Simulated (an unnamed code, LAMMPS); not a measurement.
# Charge trapping in glassy 68B2O3-32K2O (mol %) (83 atoms), part 3 of 4

Aim: add and remove one electron in glassy 68B2O3-32K2O (mol %) (83 atoms), with atoms held and relaxed, and read trapping energy and localisation.

unnamed code; Kohn-Sham DFT, PBE, PAW (set soft_2), plane waves.

The cell: 26 B, 12 K and 45 O. The quench rate of 100 K/ps is many orders above laboratory rates. The network of bonds at the start is that of the classical potential that made the cell. Only the Γ point is sampled, in a cell whose shortest periodic width is 11 Å.

So far. Step 6 (An extra electron, atoms relaxed): The relaxation converged after 7 steps, 0.112 eV below its start, with a largest force component of 0.043 eV/Å. Step 6 (An extra electron, atoms relaxed): An extra electron, atoms relaxed: the energy stands 5.46 eV above that of the reference, with a moment of 1.00 μB.

### 7. An extra electron, levels at the relaxed geometry

A single point at the new geometry gives levels and spin density.

Contents of input.yaml:

```yaml
crystal:
  lattice:
    - [10.60674, 0.0, 0.0]
    - [0.0, 10.60674, 0.0]
    - [0.0, 0.0, 10.60674]
  atoms:
    - { symbol: B, position: [0.20297, 0.80334, 0.99651] }
    - { symbol: B, position: [0.08839, 0.46975, 0.25365] }
    - { symbol: B, position: [0.57232, 0.09285, 0.18815] }
    - { symbol: B, position: [0.84935, 0.47409, 0.16948] }
    - { symbol: B, position: [0.17005, 0.70984, 0.23355] }
    - { symbol: B, position: [0.69623, 0.6806, 0.11336] }
    [... 71 atom lines left out ...]
    - { symbol: O, position: [0.61796, 0.60482, 0.02946] }
    - { symbol: O, position: [0.53828, 0.67966, 0.59055] }
    - { symbol: O, position: [0.32746, 0.9827, 0.38994] }
    - { symbol: O, position: [0.64215, 0.7063, 0.25146] }
    - { symbol: O, position: [0.8526, 0.96814, 0.37576] }
    - { symbol: O, position: [0.941, 0.13083, 0.91923] }
total_charge: -1
kpoints:
  mp_grid: { grid: [1, 1, 1] }
hamiltonian:
  xc: pbe
scf:
  occupations: { method: fermi_dirac, width: 0.01 }
  lower_state_search: "off"
output:
  forces: true
  stress: true
  populations: true
  dos:
    method: { smearing: { sigma: 0.08 } }
    de: 0.1
    projected: { site_lists: { B: [B], K: [K], O: [O] } }
  eigenvalues: true
  write_density: true
  write_potential: true
  volumetric_format: npy
magnetization:
  spin_polarized: true
  initial_magnetization: 1
```

Command:

```bash
$ dft run input.yaml --threads 4 --pin off --max-ram 8192MiB --backend cpu --events-out ev --progress --plain --runs-dir out
```

Numbers of over 12 decimals in the logs are rounded to 6 here.

What it wrote:

```text
[...]
Crystal: 83 atoms, lattice volume = 1193.289 Å³
Basis set: ecut = 420 eV, 23439 PW (Γ), exchange–correlation on 144×144×144 points (8 copies of the dense FFT grid, shifted against one another)
Bands: 312, of which v1, the nominal top of the filled ones, is band 229 counted from 1 (228 counted from 0)
Symmetry: 1 space group operations
[...]
k-points: 1
[...]
Starting moments: Σ|m| = 1 μB on 83 of 83 sites
[...]
SCF iter   1: F=—  HF=-48137.788715 eV  |F-HF|=—  |Δ(HF+E_count)|=         —  Δρ=3.66e-2 (↑3.59e-2 ↓3.66e-2)  dr2=7.63e1  dr2_m=2.24e-2  M=1.000 μB ∫|m|=1.014 μB  β_m=1.00  ethr=3.10e-3  ⟨swp⟩=8.0  Hψ=3086  notcnv=0  defer=96
[...]
SCF iter  17: F=-48110.263344 eV  HF=-48110.263344 eV  |F-HF|=1.42e-8  |Δ(HF+E_count)|=   6.00e-8  Δρ=6.41e-7 (↑6.41e-7 ↓6.03e-7)  dr2=2.38e-8  dr2_m=6.98e-11  M=0.999 μB ∫|m|=1.013 μB  ethr=1.19e-11  ⟨swp⟩=7.0  Hψ=3618  notcnv=0
SCF 1 converged in 17 iterations: F = -48110.263344 eV  dr2 = 2.38e-8
[...]
SCF converged after 17 iterations
Magnetization: 0.9993 μB (228.9996 up, 228.0004 down)
Absolute magnetization: 1.0145 μB (∫|ρ↑−ρ↓|, with the PAW one-centre terms)
[...]
Per-site moments (μB) at R_I (Å): [(0.000412292, 0.559818), (2.176318579116458e-5, 0.604792), (6.436837090836568e-5, 0.558658), (5.888861782321415e-5, 0.563756), (9.080009216005881e-5, 0.551730), [...]
Free energy (F): -48110.263344 eV
[...]
Internal energy: -48110.263279 eV  (E = F + TS)
E sigma→0 (E₀):  -48110.263312 eV
Entropy (-TS):   -0.000065 eV (-0.001 meV/atom)
Fermi energy:    5.370085 eV
[...]
--- Forces (eV/Å), atoms counted from 1 ---
  atom   1  B      0.00798055     0.00225184     0.01852752
  atom   2  B      0.00724739     0.00299697    -0.00147241
  atom   3  B     -0.00746769    -0.00897920     0.00679349
  atom   4  B     -0.00388621    -0.01265263    -0.00540202
  atom   5  B      0.01081356    -0.00218845    -0.00601381
  atom   6  B      0.00238772    -0.00215725     0.01413781
  atom   7  B     -0.02123415     0.00990074    -0.01183706
  atom   8  B     -0.00070925     0.01789894     0.00964786
  atom   9  B      0.00494190     0.02293216    -0.01133252
  atom  10  B      0.01086939     0.01103855     0.01132414
  atom  11  B      0.02183427    -0.00357973     0.01711520
  atom  12  B      0.00162860     0.00168505     0.01277799
  atom  13  B     -0.00591092     0.00474400    -0.00654793
  atom  14  B     -0.03649378    -0.01244401    -0.01684792
[...]
atom  82  O      0.00220690     0.00008738     0.00897624
  atom  83  O      0.01007456     0.00842571     0.00140588
  max |Σ_I F_I| component: 3.93e-5 eV/Å
--- Stress (GPa, compression-positive) ---
       -1.416065       0.048257      -0.325239
        0.048252      -2.937293      -0.274158
       -0.325241      -0.274159      -3.559592
  P = ⅓ Tr σ = -2.6377 GPa (-26.377 kbar)
--- Band table (eV) ---
[...]
--- Löwdin populations: 83 sites ---
  site symbol       q [e]    m [muB]
     0      B      2.3805     0.0003
     1      B      2.4128     0.0002
     2      B      2.3887     0.0005
[...]
82      O      6.5046     0.0039
  spilling = 0.007718 (of n_electrons = 457.000000)
```

It took 29 s on 4 threads of Intel Xeon Platinum 8375C at 2.90GHz (Ice Lake), shared host; peak memory 2.2 GiB; 1.8 min of CPU time.

An extra electron, levels at the relaxed geometry: the energy stands 5.46 eV above that of the reference, with a moment of 1.00 μB.

The levels nearest the highest filled one (over half full), pooled over k-points and spins:

```tsv
level less the highest filled one (eV)	occupation
-2.53	1
-2.44	1
-2.43	1
0	1
0.158	0
0.951	0
1.12	0
1.35	0
```

Spin density in the ac plane at fractional y = 0.092, with atoms of B and K and O within 0.2 Å of it.

Ten even steps from '0' (-0.18 × 1e-3 e/Å³) to '9' (9.55 × 1e-3 e/Å³), each cell a mean:
```
000000000100000000000000000000
000000000110000000000000000022
000000000000000000000000000022
001110000000000000000000000000
122221110000000000000001200001
344432211100000000000018700012
566654322110000000000013200124
799865432111000000000000000124
799975432211000000000000000114
689875422111000000000000000124
677764321110000100000000000124
556543211000000000000000000123
344321100000000000000000000112
222211000000000000000000000011
111100000000000000000000000000
000000000000000000000000000000
000000000000000000000000000000
000000000000000000000000000000
000000000000000000000000000000
000000000000000000000000000000
000000000000000000000000000000
000000000000000000000000000000
000000000000000000000000000000
000000000000000000000000000000
```
Columns run along a (10.6 Å), rows up along c (10.6 Å). Atoms in or near the plane, at fractional coordinates: B at (0.57, 0.19), B at (0.34, 0.29), B at (0.80, 0.92), K at (0.49, 0.52), O at (0.77, 0.77), O at (0.32, 0.96).

### 8. Neutral at the geometry of the electron

The neutral cell at the new geometry gives the energy of that geometry without the charge.

Contents of input.yaml:

```yaml
crystal:
  lattice:
    - [10.60674, 0.0, 0.0]
    - [0.0, 10.60674, 0.0]
    - [0.0, 0.0, 10.60674]
  atoms:
    [... the 83 atom lines of step 7 ...]
kpoints:
  mp_grid: { grid: [1, 1, 1] }
hamiltonian:
  xc: pbe
scf:
  occupations: { method: gaussian, width: 0.025 }
output:
  forces: true
  stress: true
  populations: true
  dos:
    method: { smearing: { sigma: 0.08 } }
    de: 0.1
    projected: { site_lists: { B: [B], K: [K], O: [O] } }
  eigenvalues: true
```

What it wrote:

```text
[...]
Crystal: 83 atoms, lattice volume = 1193.289 Å³
Basis set: ecut = 420 eV, 23439 PW (Γ), exchange–correlation on 144×144×144 points (8 copies of the dense FFT grid, shifted against one another)
Bands: 311, of which v1, the nominal top of the filled ones, is band 228 counted from 1 (227 counted from 0)
Symmetry: 1 space group operations
[...]
k-points: 1
[...]
SCF iter   1: F=—  HF=-48115.616287 eV  |F-HF|=—  |Δ(HF+E_count)|=         —  Δρ=3.15e-3  dr2=2.29e-1  ethr=1.77e-3  ⟨swp⟩=7.0  Hψ=1489  notcnv=0  defer=55
[...]
SCF iter  10: F=-48115.581614 eV  HF=-48115.581614 eV  |F-HF|=5.42e-8  |Δ(HF+E_count)|=   1.27e-7  Δρ=3.08e-6  dr2=9.47e-8  ethr=2.19e-11  ⟨swp⟩=17.0  Hψ=2009  notcnv=0
SCF 1 converged in 10 iterations: F = -48115.581614 eV  dr2 = 9.47e-8
[...]
SCF converged after 10 iterations
Free energy (F): -48115.581614 eV
[...]
Internal energy: -48115.581614 eV  (E = F + TS)
E sigma→0 (E₀):  -48115.581614 eV
Fermi energy:    4.174335 eV
[...]
--- Forces (eV/Å), atoms counted from 1 ---
  atom   1  B     -0.00147830     0.07574538     0.32484367
  atom   2  B     -0.00213401    -0.01078692    -0.16445028
  atom   3  B     -0.02183080     0.00158010    -0.01897815
  atom   4  B     -0.09725745    -0.02583718    -0.06567884
  atom   5  B      0.02334592    -0.02424077    -0.09968366
  atom   6  B     -0.05326444    -0.05557319     0.00739501
  atom   7  B     -0.08893600    -0.06401922    -0.14736716
  atom   8  B      0.09832172     0.12088712     0.09461620
  atom   9  B      0.13114923     0.03232025    -0.20302935
  atom  10  B      0.03577624    -0.00326767     0.11466455
  atom  11  B      0.24439177    -0.05801173     0.14589836
  atom  12  B      0.09128168    -0.01852804     0.27930380
  atom  13  B      0.10281715     0.04687698    -0.16179273
  atom  14  B     -0.36720172    -0.02086134     0.07624198
[...]
atom  82  O      0.24562623    -0.02714252     0.20462386
  atom  83  O      0.11038358    -0.06971707    -0.20858919
  max |Σ_I F_I| component: 5.40e-5 eV/Å
--- Stress (GPa, compression-positive) ---
       -1.362854       0.090105      -0.340089
        0.090100      -2.515169      -0.280480
       -0.340091      -0.280481      -3.365968
  P = ⅓ Tr σ = -2.4147 GPa (-24.147 kbar)
--- Band table (eV) ---
[...]
--- Löwdin populations: 83 sites ---
  site symbol       q [e]
     0      B      2.3776
     1      B      2.4102
     2      B      2.3848
[...]
82      O      6.5049
  spilling = 0.007607 (of n_electrons = 456.000000)
```

Elapsed: 10 s, on 4 threads; peak memory 1.4 GiB.

Neutral at the geometry of the electron: the energy stands 0.140 eV above that of the reference.

### 9. An extra hole, atoms held

The electron count changes by one with the atoms held: a vertical process, on a uniform background, with spin and a narrow Fermi–Dirac smearing. Its energy against the neutral cell hangs on the program's zero of potential.

Changes to input.yaml since step 8:

```diff
@@ -6,3 +6,4 @@
   atoms:
-    [... the 83 atom lines of step 7 ...]
+    [... the 83 atom lines of step 4 ...]
+total_charge: 1
 kpoints:
@@ -12,3 +13,4 @@
 scf:
-  occupations: { method: gaussian, width: 0.025 }
+  occupations: { method: fermi_dirac, width: 0.01 }
+  lower_state_search: "off"
 output:
@@ -22 +24,7 @@
   eigenvalues: true
+  write_density: true
+  write_potential: true
+  volumetric_format: npy
+magnetization:
+  spin_polarized: true
+  initial_magnetization: 1
```

What it wrote:

```text
[...]
Crystal: 83 atoms, lattice volume = 1193.289 Å³
Basis set: ecut = 420 eV, 23439 PW (Γ), exchange–correlation on 144×144×144 points (8 copies of the dense FFT grid, shifted against one another)
Bands: 311, of which v1, the nominal top of the filled ones, is band 228 counted from 1 (227 counted from 0)
Symmetry: 1 space group operations
[...]
k-points: 1
[...]
Starting moments: Σ|m| = 1 μB on 83 of 83 sites
[...]
SCF iter   1: F=—  HF=-48150.387397 eV  |F-HF|=—  |Δ(HF+E_count)|=         —  Δρ=4.10e-2 (↑3.92e-2 ↓4.10e-2)  dr2=9.16e1  dr2_m=5.39e-1  M=1.000 μB ∫|m|=1.033 μB  β_m=1.00  ethr=3.10e-3  ⟨swp⟩=8.0  Hψ=3082  notcnv=0  defer=96
[...]
SCF iter   2: F=—  HF=-48130.906457 eV  |F-HF|=—  |Δ(HF+E_count)|=         —  Δρ=2.69e-2 (↑2.36e-2 ↓2.69e-2)  dr2=3.90e1  dr2_m=5.63e-1  M=0.877 μB ∫|m|=1.004 μB  β_m=0.30  ethr=3.10e-3  ⟨swp⟩=3.0  Hψ=1121  notcnv=0  defer=152
[...]
SCF iter  13: F=—  HF=-48118.389009 eV  |F-HF|=—  |Δ(HF+E_count)|=   7.19e-3  Δρ=2.23e-3 (↑9.75e-4 ↓2.23e-3)  dr2=1.05e-1  dr2_m=1.48e-2  M=0.997 μB ∫|m|=1.074 μB  β_m=0.30  ethr=7.65e-5  ⟨swp⟩=1.5  Hψ=593  notcnv=0  defer=158
[...]
SCF iter  15: F=—  HF=-48118.389021 eV  |F-HF|=—  |Δ(HF+E_count)|=   1.55e-2  Δρ=2.02e-3 (↑7.63e-4 ↓2.02e-3)  dr2=9.91e-2  dr2_m=1.13e-2  M=0.998 μB ∫|m|=1.079 μB  β_m=0.18  ethr=2.31e-5  ⟨swp⟩=2.0  Hψ=502  notcnv=0  defer=158
[...]
SCF iter  36: F=-48118.397999 eV  HF=-48118.397999 eV  |F-HF|=2.62e-9  |Δ(HF+E_count)|=  1.24e-10  Δρ=4.14e-7 (↑1.05e-7 ↓4.14e-7)  dr2=4.09e-9  dr2_m=4.70e-10  M=1.000 μB ∫|m|=1.106 μB  β_m=0.32  ethr=1.97e-12  ⟨swp⟩=5.5  Hψ=2593  notcnv=0
SCF iter  37: F=-48118.397999 eV  HF=-48118.397999 eV  |F-HF|=4.66e-10  |Δ(HF+E_count)|=  2.40e-10  Δρ=2.00e-7 (↑6.09e-8 ↓2.00e-7)  dr2=8.68e-10  dr2_m=9.80e-11  M=1.000 μB ∫|m|=1.106 μB  ethr=1.00e-12  ⟨swp⟩=6.0  Hψ=2751  notcnv=0
SCF 1 converged in 37 iterations: F = -48118.397999 eV  dr2 = 8.68e-10
[...]
SCF converged after 37 iterations
Magnetization: 0.9998 μB (227.9999 up, 227.0001 down)
Absolute magnetization: 1.1062 μB (∫|ρ↑−ρ↓|, with the PAW one-centre terms)
[...]
Per-site moments (μB) at R_I (Å): [(8.687044469170345e-5, 0.562015), (5.891099221375995e-5, 0.603279), (-0.000231319, 0.558895), (-0.000140088, 0.563845), (-0.000277145, 0.551978), [...]
Free energy (F): -48118.397999 eV
[...]
Internal energy: -48118.383334 eV  (E = F + TS)
E sigma→0 (E₀):  -48118.390667 eV
Entropy (-TS):   -0.014665 eV (-0.177 meV/atom)
Fermi energy:    2.519084 eV
[...]
Σ components = -48118.397999   (vs F -48118.397999, Δ=0.00e0)
--- Forces (eV/Å), atoms counted from 1 ---
  atom   1  B     -0.11054915     0.21202435     0.19469572
  atom   2  B      0.03964781    -0.12564664     0.01773169
  atom   3  B     -0.03001915     0.27614104     0.10392489
  atom   4  B      0.17889342    -0.28055595     0.10690154
[...]
atom  83  O     -0.09278386    -0.07214512    -0.01799314
  max |Σ_I F_I| component: 2.22e-5 eV/Å
--- Stress (GPa, compression-positive) ---
       -1.011174       0.088012      -0.219293
        0.088005      -2.165994      -0.238148
       -0.219295      -0.238147      -2.836339
  P = ⅓ Tr σ = -2.0045 GPa (-20.045 kbar)
--- Band table (eV) ---
[...]
--- Löwdin populations: 83 sites ---
  site symbol       q [e]    m [muB]
     0      B      2.3722    -0.0005
     1      B      2.4078    -0.0000
     2      B      2.3733    -0.0019
[...]
82      O      6.4852     0.0366
  spilling = 0.007456 (of n_electrons = 455.000000)
```

The job ended after 43 s (4 threads; peak memory 2.2 GiB; 2.7 min of CPU time).

An extra hole, atoms held: the energy stands 2.68 eV below that of the reference, with a moment of 1.00 μB.

The levels nearest the highest filled one (over half full), pooled over k-points and spins:

```tsv
level less the highest filled one (eV)	occupation
-0.0805	1
-0.0632	0.999
-0.0098	0.905
0	0.782
0.0206	0.314
3.23	0
3.24	0
4.23	0
```

Spin density in the ac plane at fractional y = 0.788, with atoms of B and K and O within 0.2 Å of it.

Ten even steps from '_' (-0.10 × 1e-2 e/Å³) to '@' (8.19 × 1e-2 e/Å³), each cell a mean:
```
____________________________________________________________
____________________________________________________________
____________________________________________________________
____________________________________________________________
____________________________________________________________
____________________________________________________________
____________________________________________________________
____________________________________________________________
____________________________________________________________
____________________________________________________________
________________..==--..____________________________________
________________::@@@@%%--__________________________________
__________________....--..__________________________________
____________________________________________________________
____________________________________________________________
____________....__________----______________________________
____________::::__________====______________________________
____________....__________..________________________________
____________________________________________________________
____________________________________________________________
____________________________________________::..____________
__________________________________________..##++____________
__________________________________________++@@::____________
__________________________________________--++::____________
```
Columns run along a (10.6 Å), rows up along c (10.6 Å). Atoms in or near the plane, at fractional coordinates: B at (0.20, 0.00), B at (0.58, 0.31), K at (0.82, 0.83), O at (0.45, 0.31), O at (0.35, 0.51), O at (0.22, 0.32), O at (0.74, 0.07).

(Continued in part 4 of 4.)

[Logs are printed without paths, hosts, clocks, repeated set-up lines and the standing remarks that a program may print on its own settings, such as how far it seeks lower states.]

[Hosts, paths, dates, database ids (printed as entryN), source tags and the programs' standing remarks are cut or masked in the printed files.]
